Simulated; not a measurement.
# One crystal, many levels of theory: SiSO (1T monolayer (Janus)), part 2 of 2

Wanted: a ladder of band gaps for SiSO (1T monolayer (Janus)), cheapest first.

Density functionals, hybrids and G0W0, plane waves, PAW. Known limits of the many-body steps: not at the basis limit; coarse mesh for a sheet.

So far. Step 5 (HSE06 on the 6×6×1 mesh): The gap stands +1.11 eV against PBEsol. Step 6 (PBE0 on the 6×6×1 mesh): The gap stands +1.84 eV against PBEsol.

In doubt: masses and optical values from hybrid runs of this build are listed as unsure (step 8), which bears on the screening that GW takes from such a start.

## 7. G0W0@PBEsol, 6×6×1 mesh, 413 empty bands, screening to 90 eV, PAW set soft_1 files

Now the one-shot GW correction: screening in the RPA, then the self-energy of the levels asked for. This step takes PAW set soft_1 files.

This step: G0W0 on PBEsol, plane waves, PAW; PAW set soft_1.

input.yaml

```yaml
crystal:
  lattice:
    - [2.9816107688, 0.0, 0.0]
    - [-1.4908053844, 2.58215067, 0.0]
    - [0.0, 0.0, 27.7]
  atoms:
    - { symbol: Si, position: [0.0, 0.0, 0.509127614] }
    - { symbol: O, position: [0.3333333333, 0.6666666667, 0.540403649] }
    - { symbol: S, position: [0.6666666667, 0.3333333333, 0.459596351] }
  periodic: [true, true, false]
kpoints:
  mp_grid: { grid: [6, 6, 1] }
hamiltonian:
  xc: pbesol
  pseudopotentials: { kind: paw, paw: { folder: soft_1 }, xc_functional: pbe }
scf:
  occupations: { method: fixed }
  convergence: { dr2_threshold: 1.0e-10 }
gw:
  n_empty_bands: 413
  ecut_chi: 90.0
  qp_bands: [v2, c2]
  qp_kpoints: band_edges
  screening: { model: contour_deformation }
```

On the command line:

```
$ dft run input.yaml --threads 4 --pin off --max-ram 17510MiB --backend cpu --events-out ev --progress --plain --runs-dir out
```

Numbers of over 12 decimals in the logs are rounded to 6 here.

The log of the run:

```text
[...]
Crystal: 3 atoms, lattice volume = 213.261 Å³
Basis set: ecut = 420 eV, 4077 PW (Γ)
Bands: 12, of which v1, the nominal top of the filled ones, is band 8 counted from 1 (7 counted from 0)
Symmetry: 6 space group operations
[...]
k-points: 7 of 36 (time reversal used)
[...]
3    10     -0.3625    -8.4951    -4.0544   -13.7863  0.7919     0.8510     0.8743  root ?
     6     7     -8.4943   -23.2424     4.0880   -18.1862  0.7416    -9.4939    -9.4624  root
     6     8     -7.7042   -19.8732     2.4802   -16.4062  0.7596    -8.7201    -8.6910  root
     6     9     -1.9997   -10.5694    -3.9307   -15.8254  0.7740    -0.6621    -0.6744  root
     6    10      0.0908    -8.2280    -4.2164   -13.5716  0.7780     1.2903     1.2181  root
[key lines of the parts left out:]
SCF converged after 11 iterations
Free energy (F): -2068.401446 eV
Fermi energy:    -5.375425 eV
```

It took 2.1 min on 4 threads of Arm Neoverse V1, shared host; peak memory 3 GiB.

This step gave:

```
bands summed                                 : 421
plane waves in the screening matrix          : 391
G0W0 gap on the mesh                         : 3.067 eV
k of the valence top                         : 0, 0, 0
k of the conduction bottom                   : 0, 0, 0
starting gap on the mesh                     : 1.179 eV
least direct G0W0 gap on the computed points : 3.067 eV
```

The gap on the mesh goes from 1.18 eV to 3.07 eV, a correction of +1.89 eV. Between the two edge states, bare exchange in place of the xc potential would open the gap by 6.97 eV, and correlation takes back 5.08 eV.

## 8. G0W0@HSE06, 6×6×1 mesh, 192 empty bands, screening to 54 eV, PAW set soft_1 files

The same correction from a different start measures what one shot leaves open. Bands and cutoff are not those of the step before, so part of the change comes from them.

This step: G0W0 on HSE06, plane waves, PAW; PAW set soft_1.

input.yaml, the sections that differ from step 7:

```yaml
hamiltonian:
  xc: hse06
  pseudopotentials: { kind: paw, paw: { folder: soft_1 } }
scf:
  occupations: { method: fixed }
gw:
  n_empty_bands: 192
  ecut_chi: 54.0
  qp_bands: [v2, c2]
  qp_kpoints: band_edges
  screening: { model: contour_deformation }
# crystal, kpoints: as in step 7
```

The log of the run:

```text
[...]
Crystal: 3 atoms, lattice volume = 213.261 Å³
Basis set: ecut = 420 eV, 4077 PW (Γ)
Bands: 12, of which v1, the nominal top of the filled ones, is band 8 counted from 1 (7 counted from 0)
Symmetry: 6 space group operations
[...]
k-points: 7 of 36 (time reversal used)
[...]
1     9     -2.4313    -9.6802    -3.2907   -14.1047  0.8336    -1.2843    -1.2975  root
     1    10     -0.0988    -4.5032    -2.3604    -7.5485  0.8718     0.5901     0.5861  root
[...]
6     7     -9.5843   -23.0164     3.6414   -19.1935  0.7851    -9.7662    -9.7658  root
     6     8     -8.5071   -19.8856     2.3801   -17.1707  0.8044    -8.8430    -8.8419  root
     6     9     -1.3575   -10.0692    -3.3816   -14.7173  0.8186    -0.0715    -0.0909  root
     6    10      0.7545    -7.7844    -3.5736   -12.4401  0.8190     1.8502     1.8365  root
[key lines of the parts left out:]
Free energy (F): -2107.001688 eV
Fermi energy:    -5.966565 eV
```

Run time: 1.8 min. Hardware: 4 threads; peak memory 1.1 GiB.

Numbers from this step:

- bands summed: 200
- plane waves in the screening matrix: 183
- G0W0 gap on the mesh: 3.516 eV
- k of the valence top: 0, 0, 0
- k of the conduction bottom: 0, 0, 0
- starting gap on the mesh: 2.298 eV
- least direct G0W0 gap on the computed points: 3.516 eV

Against the run with 6×6×1 mesh, 413 empty bands, screening to 90 eV, PAW set soft_1 files on PBEsol, the gap moves by +0.45 eV, while the start moved by +1.12 eV.

## 9. Gap and cost by level

Times are wall times on 4 threads of Arm Neoverse V1, shared host, good to a factor of about two. G0W0 rows are gaps on the mesh, lowered by the amount that the mesh misses the start's edges, a rough step that assumes the same correction there, and left as they are where G0W0 moved an edge. Each GW time includes its own self-consistent start, and the row with a band path holds that path's cost.

```csv
level,mesh,"empty bands, cutoff",gap (eV),least direct gap (eV),time
PBEsol,9×9×1,-,1.19,1.19,3.8 s
PBEsol+SOC,9×9×1,-,1.15,1.15,15 s
r2SCAN,9×9×1,-,1.76,1.76,5.6 s
HSE06,6×6×1,-,2.30,2.30,35 s
PBE0,6×6×1,-,3.03,3.03,38 s
G0W0@PBEsol,6×6×1,"413, 90 eV",3.07,-,2.1 min
G0W0@HSE06,6×6×1,"192, 54 eV",3.52,-,1.8 min
```

## 10. Outcome

| Item | Value |
| --- | --- |
| PBEsol | 1.19 eV |
| PBEsol+SOC | 1.15 eV |
| r2SCAN | 1.76 eV |
| HSE06 | 2.30 eV |
| PBE0 | 3.03 eV |
| G0W0@PBEsol | 3.07 eV (421 bands) |
| G0W0@HSE06 | 3.52 eV (200 bands) |
| how G0W0 is read | gap on the mesh, lowered by the amount that the mesh misses the start's edges, a rough step that assumes the same correction there |
| known limits | not at the basis limit; coarse mesh for a sheet |

**Reading.** The lowest rung within 0.25 eV of G0W0@PBEsol is PBE0 (3.03 eV), though that yardstick moves with the start of G0W0. Of the functionals, PBE0 lies nearest G0W0@PBEsol (−0.04 eV), at 0.29 times its time. The G0W0 values span 0.45 eV over their starting points, which themselves span 1.12 eV; the highest and lowest are at different counts of bands, so the spread is not like for like. PBE0 lies 0.73 eV above HSE06, from the long-range exchange that HSE06 screens away. Spin-orbit coupling changes the PBEsol gap by −0.03 eV; only rows marked SOC hold it. The G0W0 rows differ in bands and cutoff, so their differences hold a basis part of either sign. Bands and cutoff are finite, so the gap is not at the basis limit. The miss can reach some tenths of an eV and take either sign; the mesh is an error of its own. The mesh in the plane is coarse for a sheet; gap and any exciton binding can still move on denser ones.

[Paths, hosts, dates, memory and timing lines, banners, echoed tables and standing remarks are left out of the program output.]

[Logs are printed without paths, hosts, clocks, repeated set-up lines and the standing remarks that a program may print on its own settings, such as how far it seeks lower states.]

[Runs of the session that timed out or met a known fault of the program may be left out.]

[Cells called generated may have been cut or substituted from an entry of the Crystallography Open Database or the Materials Project.]

[Hosts, paths, dates, database ids (printed as entryN), source tags and the programs' standing remarks are cut or masked in the printed files.]
